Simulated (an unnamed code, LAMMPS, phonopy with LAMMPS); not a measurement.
# KNaF2 (R-3m): what fitted potentials make of the phonons

Wanted: phonons and thermal properties of KNaF2 (R-3m) from fitted potentials, beside DFT.

Calculated with the unnamed code; DFT LDA, scalar-relativistic, plane waves, PAW (first level).

The structure was built from a prototype and need not be the compound's stable phase.

## (1) Starting point

It takes space group R-3m (No. 166, trigonal). Conventional cell: a = 3.547 Å, b = 3.547 Å, c = 17.378 Å, α = 90.00°, β = 90.00°, γ = 120.00°. Na has 6 F at 2.51 Å nearest. K has 6 F at 2.51 Å nearest. Nearest to F lie 3 Na at 2.51 Å and 3 K at 2.51 Å. Farther neighbours and most contacts between anions are not listed.

## (2) A first look

A cheap run with smearing and empty bands tells whether the crystal has a gap, which sets the smearing width and the k meshes later on.

input.yaml reads:

```yaml
crystal:
  lattice:
    - [1.77361045, 1.02399447, 5.79258748]
    - [-1.77361045, 1.02399447, 5.79258748]
    - [0.0, -2.04798894, 5.79258748]
  atoms:
    - { symbol: Na, position: [0.0, 0.0, 0.0] }
    - { symbol: K, position: [0.5, 0.5, 0.5] }
    - { symbol: F, position: [0.25, 0.25, 0.25] }
    - { symbol: F, position: [0.75, 0.75, 0.75] }
kpoints:
  mp_grid: { grid: [6, 6, 6] }
hamiltonian:
  xc: lda
scf:
  occupations: { method: gaussian, width: 0.1 }
output:
  forces: true
  stress: true
  eigenvalues: true
```

Started as:

```console
$ dft run input.yaml --threads 2 --pin off --max-ram 5120MiB --backend cpu --events-out ev --progress --plain --runs-dir out
```

Numbers of over 12 decimals in the logs are rounded to 6 here.

Log:

```text
basis.fft_grid_basis auto: the FFT boxes are laid along the combinations [[1, 0, -1], [0, 1, -1], [0, 0, 1]] of the cell's own vectors, 3.547, 3.547 and 6.144 Å long. The dense box has 24×24×45 points. Along the cell's own vectors, as sized, it would have 45×45×45, 3.52 times as many. Of the 12 symmetry operations that the crystal satisfies within crystal.symmetry.tolerance (time reversal apart; of a slab, those that [...]
Engine: dft, aarch64-unknown-linux-gnu
Pseudopotentials: kind: paw
Pseudopotential: Na, paw, valence charge 9, recommended cutoff 420 eV (normal), Na.paw
Pseudopotential: K, paw, valence charge 9, recommended cutoff 420 eV (normal), K.paw
Pseudopotential: F, paw, valence charge 7, recommended cutoff 420 eV (normal), F.paw
Functional definition: SPW92
  exchange = slater_x
  correlation = pw_c
Crystal: 4 atoms, lattice volume = 63.122 Å³
Basis set: ecut = 420 eV, 1219 PW (Γ), FFT grids on a1−a3, a2−a3, a3
[...]
E_smearing   = -0.000000  (= −TS)
  E_closure    = -0.000000  (closes the sum)
  Σ components = -4555.510356   (vs F -4555.510356, Δ=0.00e0)
--- Forces (eV/Å), atoms counted from 1 ---
  atom   1  Na    -0.00000000     0.00000000     0.00000000
  atom   2  K      0.00000000     0.00000000     0.00000000
  atom   3  F      0.00000000    -0.00000000     0.80696825
  atom   4  F      0.00000000     0.00000000    -0.80696825
  max |Σ_I F_I| component: 2.22e-16 eV/Å
--- Stress (GPa, compression-positive) ---
       -2.545338       0.000000       0.000000
        0.000000      -2.545338       0.000000
        0.000000       0.000000      -2.564795
  P = ⅓ Tr σ = -2.5518 GPa (-25.518 kbar)
--- Band table (eV; the first three rows and the last of 32) ---
  k-point 0: bands = [... 12 lower, 0.4156, 0.7679, 0.7810, 0.7810, 6.4880, 10.6820, 10.9969, 12.7723]
  k-point 1: bands = [... 12 lower, 0.4131, 0.4932, 0.7347, 0.7501, 7.2049, 10.6616, 11.1508, 12.6199]
  k-point 2: bands = [... 12 lower, 0.3757, 0.4495, 0.6047, 0.7184, 8.7444, 10.2009, 11.8820, 12.8424]
  k-point 31: bands = [... 12 lower, 0.4954, 0.4954, 0.6985, 0.6985, 7.7780, 8.7149, 11.0760, 12.8428]
[key lines of the parts left out:]
SCF converged after 6 iterations
Free energy (F): -4555.510356 eV
Fermi energy:    3.635134 eV
```

Elapsed: 0.93 s, on 2 threads of Arm Neoverse V2, shared host; peak memory 0.3 GiB.

Numbers from this step:

| Item | Value |
| --- | --- |
| pressure | -2.552 GPa |
| gap on the k-mesh | 5.707 eV |
| volume per atom | 15.78 Å³ |

A gap of 5.7 eV opens on this mesh, so the crystal is taken as an insulator; the start stands at -2.6 GPa.

## (3) Rough relaxation

The start is far from rest, so a first relaxation with loose thresholds takes it most of the way.

Changes to input.yaml since step 2:

```diff
@@ -20 +20,6 @@
   eigenvalues: true
+relax:
+  adjacent_minimum: "off"
+  f_tol: 0.05
+  max_steps: 80
+  cell: { stress_tol: 0.5 }
```

Log:

```text
[...]
Crystal: 4 atoms, lattice volume = 63.122 Å³
Basis set: ecut = 420 eV, 1219 PW (Γ), FFT grids on a1−a3, a2−a3, a3
Bands: 20, of which v1, the nominal top of the filled ones, is band 16 counted from 1 (15 counted from 0)
Symmetry: 12 space group operations
[...]
k-points: 32 of 216
[...]
SCF iter   1: F=—  HF=-4555.550510 eV  |F-HF|=—  |Δ(HF+E_count)|=         —  Δρ=1.67e-2  dr2=1.28e-1  ethr=1.77e-3  ⟨swp⟩=6.1  Hψ=3110  notcnv=0
[...]
SCF iter   6: F=-4555.510356 eV  HF=-4555.510356 eV  |F-HF|=2.49e-9  |Δ(HF+E_count)|=   5.49e-8  Δρ=7.29e-6  dr2=1.07e-8  ethr=3.13e-10  ⟨swp⟩=5.0  Hψ=2686  notcnv=0
SCF 1 converged in 6 iterations: F = -4555.510356 eV  dr2 = 1.07e-8
[...]
P = ⅓ Tr σ = 0.0132 GPa (0.132 kbar)
--- Band table (eV; the first three rows and the last of 32) ---
  k-point 0: bands = [... 12 lower, 1.3294, 1.7049, 1.7049, 1.7728, 8.0788, 11.0783, 12.5459, 13.3164]
  k-point 1: bands = [... 12 lower, 1.3099, 1.3533, 1.6634, 1.6725, 8.9318, 11.3313, 12.0447, 13.6087]
  k-point 2: bands = [... 12 lower, 1.2106, 1.2426, 1.5664, 1.6079, 10.4986, 10.9019, 12.9368, 13.8760]
  k-point 31: bands = [... 12 lower, 1.5140, 1.5140, 1.5159, 1.5159, 9.5421, 10.0069, 11.5900, 13.3811]
--- Relaxed structure (5 steps of the walk, 5 accepted, 2 SCFs on fresh bases) ---
  F+E_penalty+E_count = -4555.73750985 eV   max|allowed force component| = 1.447e-3 eV/Å   (the final SCF, on the basis selected at the relaxed cell)
  cell:  # Å, volume = 56.5333 Å³
    - [1.697391, 0.979989, 5.664346]
    - [-1.697391, 0.979989, 5.664346]
    - [0, -1.959978, 5.664346]
  atoms:
    - { symbol: Na, position: [-9.982432905077784e-19, -9.982432905077784e-19, -9.98243290507779e-19] }
    - { symbol: K, position: [0.5, 0.5, 0.5] }
    - { symbol: F, position: [0.260838, 0.260838, 0.260838] }
    - { symbol: F, position: [0.739162, 0.739162, 0.739162] }
[key lines of the parts left out:]
SCF converged after 4 iterations
Free energy (F): -4555.737510 eV
Fermi energy:    4.925752 eV
```

Elapsed: 6.5 s, on 2 threads; peak memory 0.33 GiB.

The steps of the relaxation:

```
step  energy less that of the first step (eV)  largest force component (eV/Å)  pressure (GPa)  volume (Å³)
   1                                   0.0000                          0.8070           -2.55        63.12
   2                                  -0.1979                          0.0775           -2.37        60.34
   3                                  -0.2376                          0.0935            0.01        56.94
   4                                  -0.2385                          0.0035            0.00        57.09
  5*                                  -0.2264                          0.0035           -0.44        57.09
   6                                  -0.2292                          0.0014            0.05        56.53
  7*                                  -0.2272                          0.0014            0.01        56.53
```

Relaxation steps marked * repeat the geometry before them on a plane-wave basis chosen anew for their cell, so energy and pressure can jump there.

Forces are held to the 12 operations that the run works with; a distortion that breaks them can't arise in this run.

```
conventional cell, symmetrised  before   after   change
                         a (Å)   3.547   3.395   -4.3 %
                         b (Å)   3.547   3.395   -4.3 %
                         c (Å)  17.378  16.993   -2.2 %
              volume (Å³/atom)   15.78   14.13  -10.4 %
```

The atoms that moved most (Å, as changes of fractional coordinates times the final cell):

```
atom     dx     dy      dz  length
  F3  0.000  0.000   0.184   0.184
  F4  0.000  0.000  -0.184   0.184
```

Final coordinates:

```xyz
4
Lattice="1.6974 0.9800 5.6643 -1.6974 0.9800 5.6643 0.0000 -1.9600 5.6643" Properties=species:S:1:pos:R:3 pbc="T T T"
Na    0.0000    0.0000    0.0000
K     0.0000    0.0000    8.4965
F     0.0000    0.0000    4.4324
F     0.0000    0.0000   12.5606
```

Numbers from this step:

```
pressure          : 0.01317 GPa
gap on the k-mesh : 6.306 eV
volume per atom   : 14.13 Å³
```

## (4) Relaxing the cell and atoms

Harmonic phonons need atoms free of forces, and the cell at zero pressure is wanted, so the reference level first brings cell and atoms to rest.

input.yaml reads:

```yaml
crystal:
  lattice:
    - [1.6973911384, 0.9799892307, 5.664346042]
    - [-1.6973911384, 0.9799892307, 5.664346042]
    - [0.0, -1.9599784613, 5.664346042]
  atoms:
    - { symbol: Na, position: [0.0, 0.0, 0.0] }
    - { symbol: K, position: [0.5, 0.5, 0.5] }
    - { symbol: F, position: [0.2608381349, 0.2608381349, 0.2608381349] }
    - { symbol: F, position: [0.7391618651, 0.7391618651, 0.7391618651] }
kpoints:
  mp_grid: { grid: [9, 9, 9] }
hamiltonian:
  xc: lda
scf:
  occupations: { method: gaussian, width: 0.02 }
output:
  forces: true
  stress: true
  eigenvalues: true
  write_density: true
  write_potential: true
  elf: true
  volumetric_format: npy
relax:
  adjacent_minimum: "off"
  f_tol: 0.005
  max_steps: 80
  cell: { stress_tol: 0.05 }
```

Log:

```text
[...]
Crystal: 4 atoms, lattice volume = 56.533 Å³
Basis set: ecut = 420 eV, 1105 PW (Γ), FFT grids on a1−a2, a2, −a2+a3
Bands: 20, of which v1, the nominal top of the filled ones, is band 16 counted from 1 (15 counted from 0)
Symmetry: 12 space group operations
[...]
k-points: 85 of 729
[...]
SCF iter   1: F=—  HF=-4555.783163 eV  |F-HF|=—  |Δ(HF+E_count)|=         —  Δρ=1.84e-2  dr2=1.38e-1  ethr=1.77e-3  ⟨swp⟩=6.6  Hψ=8829  notcnv=0
[...]
SCF iter   6: F=-4555.737712 eV  HF=-4555.737712 eV  |F-HF|=1.80e-9  |Δ(HF+E_count)|=   6.30e-8  Δρ=7.94e-6  dr2=1.00e-8  ethr=3.13e-10  ⟨swp⟩=7.9  Hψ=10362  notcnv=0
SCF 1 converged in 6 iterations: F = -4555.737712 eV  dr2 = 1.00e-8
[...]
relax step   1: F+E_penalty+E_count = -4555.73771195 eV  Δ(F+E_penalty+E_count) = +0.000e0 eV  max|allowed force component| = 1.435e-3 eV/Å  Δτ_max = 0.0000 Å  P = +0.013 GPa  Ω = 56.533 Å³  (6 SCF iters, dr2 threshold 1.00e-7 eV, accepted)
[...]
eigensolver tolerance schedule: the retry pair's looser diagonalisation over-reported the residual by 15437.43 of it (diagonalisation noise at an unbounded share of the residual, at the tolerance the schedule requests for it); recorded, not acted on — ethr = c·dr2/N_el stays at c = 1.0e-1
[...]
SCF 2 converged in 5 iterations: F = -4555.737712 eV  dr2 = 3.76e-11
relax step   2: F+E_penalty+E_count = -4555.73771195 eV  Δ(F+E_penalty+E_count) = -1.105e-9 eV  max|allowed force component| = 1.427e-3 eV/Å  Δτ_max = 0.0000 Å  P = +0.013 GPa  Ω = 56.533 Å³  stress off target by 3.07e-2 GPa  SCF on the basis re-selected at this cell (its energy is not comparable with the rows above)  (5 SCF iters)
basis re-selected at this cell: Δ(F+E_penalty+E_count) = -1.105e-9 eV, ΔP = -0.000 GPa vs the last step (what re-selecting the basis moved, of the pressure what is left beyond the Pulay correction that the steps carried, after the strain that the cell walked since its last selection, with what the two solves' SCF thresholds leave and, on support functions, any second-order correction that the steps lacked; it is no m [...]
SCF converged after 5 iterations
Free energy (F): -4555.737712 eV
[...]
Internal energy: -4555.737712 eV  (E = F + TS)
E sigma→0 (E₀):  -4555.737712 eV
Fermi energy:    4.925763 eV
[...]
--- Forces (eV/Å), atoms counted from 1 ---
  atom   1  Na    -0.00000000     0.00000000     0.00000000
  atom   2  K      0.00000000     0.00000000     0.00000000
  atom   3  F      0.00000000     0.00000000     0.00142696
  atom   4  F      0.00000000    -0.00000000    -0.00142696
  max |Σ_I F_I| component: 2.17e-19 eV/Å
--- Stress (GPa, compression-positive) ---
        0.030721       0.000000      -0.000000
        0.000000       0.030721      -0.000000
       -0.000000      -0.000000      -0.021426
  P = ⅓ Tr σ = 0.0133 GPa (0.133 kbar)
--- Band table (eV; the first three rows and the last of 85) ---
  k-point 0: bands = [... 12 lower, 1.3294, 1.7049, 1.7049, 1.7728, 8.0788, 11.0783, 12.5459, 13.3164]
  k-point 1: bands = [... 12 lower, 1.3215, 1.5246, 1.6844, 1.7247, 8.4820, 11.2416, 12.2113, 13.4866]
  k-point 2: bands = [... 12 lower, 1.2607, 1.2918, 1.6128, 1.6415, 9.4821, 11.1957, 12.1841, 13.7250]
  k-point 84: bands = [... 12 lower, 1.4626, 1.5324, 1.5388, 1.5503, 9.8056, 10.1831, 11.7785, 12.8765]
--- Relaxed structure (1 steps of the walk, 1 accepted, 1 SCFs on fresh bases) ---
[...]
cell:  # Å, volume = 56.5333 Å³
    - [1.697391, 0.979989, 5.664346]
    - [-1.697391, 0.979989, 5.664346]
    - [0.0, -1.959978, 5.664346]
  atoms:
    - { symbol: Na, position: [0.0, 0.0, 0.0] }
    - { symbol: K, position: [0.5, 0.5, 0.500000] }
    - { symbol: F, position: [0.260838, 0.260838, 0.260838] }
    - { symbol: F, position: [0.739162, 0.739162, 0.7391618651] }
```

It took 4.4 s on 2 threads; peak memory 0.37 GiB.

Little changed from the start: no atom moved by 0.005 Å and no cell edge by 0.1 %.

Worked out from the results:

* pressure: 0.01334 GPa

## (5) Tight relaxation

Linear response wants forces and stress near zero, so the relaxation is tightened. Mesh or smearing change with it, which can move the cell a little.

Changes to input.yaml since step 4:

```diff
@@ -15,3 +15,3 @@
 scf:
-  occupations: { method: gaussian, width: 0.02 }
+  occupations: { method: fixed }
 output:
@@ -26,4 +26,4 @@
   adjacent_minimum: "off"
-  f_tol: 0.005
-  max_steps: 80
-  cell: { stress_tol: 0.05 }
+  f_tol: 0.001
+  max_steps: 60
+  cell: { stress_tol: 0.01 }
```

Log:

```text
[...]
Crystal: 4 atoms, lattice volume = 56.533 Å³
Basis set: ecut = 420 eV, 1105 PW (Γ), FFT grids on a1−a2, a2, −a2+a3
Bands: 20, of which v1, the nominal top of the filled ones, is band 16 counted from 1 (15 counted from 0)
Symmetry: 12 space group operations
[...]
k-points: 85 of 729
[...]
SCF iter   1: F=—  HF=-4555.783136 eV  |F-HF|=—  |Δ(HF+E_count)|=         —  Δρ=1.84e-2  dr2=1.38e-1  ethr=1.77e-3  ⟨swp⟩=4.3  Hψ=7248  notcnv=0  defer=86
[...]
SCF iter   6: F=-4555.737712 eV  HF=-4555.737712 eV  |F-HF|=1.78e-9  |Δ(HF+E_count)|=   5.30e-8  Δρ=7.81e-6  dr2=9.59e-9  ethr=3.13e-10  ⟨swp⟩=9.4  Hψ=12081  notcnv=0
SCF 1 converged in 6 iterations: F = -4555.737712 eV  dr2 = 9.59e-9
[...]
relax step   1: F+E_penalty+E_count = -4555.73771195 eV  Δ(F+E_penalty+E_count) = +0.000e0 eV  max|allowed force component| = 1.435e-3 eV/Å  Δτ_max = 0.0000 Å  P = +0.013 GPa  Ω = 56.533 Å³  (6 SCF iters, dr2 threshold 1.00e-7 eV, accepted)
[...]
relax step   2: F+E_penalty+E_count = -4555.73768156 eV  Δ(F+E_penalty+E_count) = +3.039e-5 eV  max|allowed force component| = 3.356e-4 eV/Å  Δτ_max = 0.0003 Å  P = +0.003 GPa  Ω = 56.544 Å³  energy of the carried Pulay correction = -3.965e-5 eV  (4 SCF iters, dr2 threshold 2.83e-9 eV, accepted)
[...]
relax step   3: F+E_penalty+E_count = -4555.73767158 eV  Δ(F+E_penalty+E_count) = +9.988e-6 eV  max|allowed force component| = 3.131e-4 eV/Å  Δτ_max = 0.0000 Å  P = +0.004 GPa  Ω = 56.544 Å³  stress off target by 9.62e-3 GPa  SCF on the basis re-selected at this cell (its energy is not comparable with the rows above)  (7 SCF iters)
[...]
SCF converged after 7 iterations
Free energy (F): -4555.737672 eV
[...]
Internal energy: -4555.737672 eV  (E = F + TS)
E sigma→0 (E₀):  -4555.737672 eV
Fermi energy:    1.772298 eV
[...]
--- Forces (eV/Å), atoms counted from 1 ---
  atom   1  Na    -0.00000000     0.00000000    -0.00000000
  atom   2  K      0.00000000     0.00000000    -0.00000000
  atom   3  F      0.00000000    -0.00000000    -0.00031308
  atom   4  F      0.00000000     0.00000000     0.00031308
  max |Σ_I F_I| component: 2.63e-31 eV/Å
--- Stress (GPa, compression-positive) ---
        0.009623       0.000000      -0.000000
        0.000000       0.009623      -0.000000
       -0.000000      -0.000000      -0.006473
  P = ⅓ Tr σ = 0.0043 GPa (0.043 kbar)
--- Band table (eV; the first three rows and the last of 85) ---
  k-point 0: bands = [... 12 lower, 1.3265, 1.7029, 1.7029, 1.7723, 8.0760, 11.0798, 12.5445, 13.3137]
  k-point 1: bands = [... 12 lower, 1.3186, 1.5229, 1.6824, 1.7242, 8.4790, 11.2426, 12.2088, 13.4854]
  k-point 2: bands = [... 12 lower, 1.2586, 1.2890, 1.6123, 1.6397, 9.4785, 11.1948, 12.1822, 13.7246]
  k-point 84: bands = [... 12 lower, 1.4602, 1.5310, 1.5364, 1.5484, 9.8037, 10.1823, 11.7778, 12.8747]
--- Relaxed structure (2 steps of the walk, 2 accepted, 1 SCFs on fresh bases) ---
[...]
cell:  # Å, volume = 56.5439 Å³
    - [1.698015, 0.980349, 5.661246]
    - [-1.698015, 0.980349, 5.661246]
    - [0, -1.960699, 5.661246]
  atoms:
    - { symbol: Na, position: [0, 0, 0] }
    - { symbol: K, position: [0.5, 0.5, 0.500000] }
    - { symbol: F, position: [0.260857, 0.260857, 0.260857] }
    - { symbol: F, position: [0.739143, 0.739143, 0.739143] }
```

Wall time 6.2 s (2 threads); peak memory 0.37 GiB; 12 s of CPU time.

Little changed from the start: no atom moved by 0.005 Å and no cell edge by 0.1 %.

Worked out from the results:

```yaml
pressure: 0.004258 GPa
gap_on_the_k_mesh: 6.304 eV
volume_per_atom: 14.14 Å³
```

The pressure is down to 0.004 GPa, small enough for phonons.

(Continued in part 2 of 5.)

[Host names and launcher messages were left out of these logs when they were recorded.]

[Logs are printed without paths, hosts, clocks, repeated set-up lines and the standing remarks that a program may print on its own settings, such as how far it seeks lower states.]

[Hosts, paths, dates, database ids (printed as entryN), source tags and the programs' standing remarks are cut or masked in the printed files.]
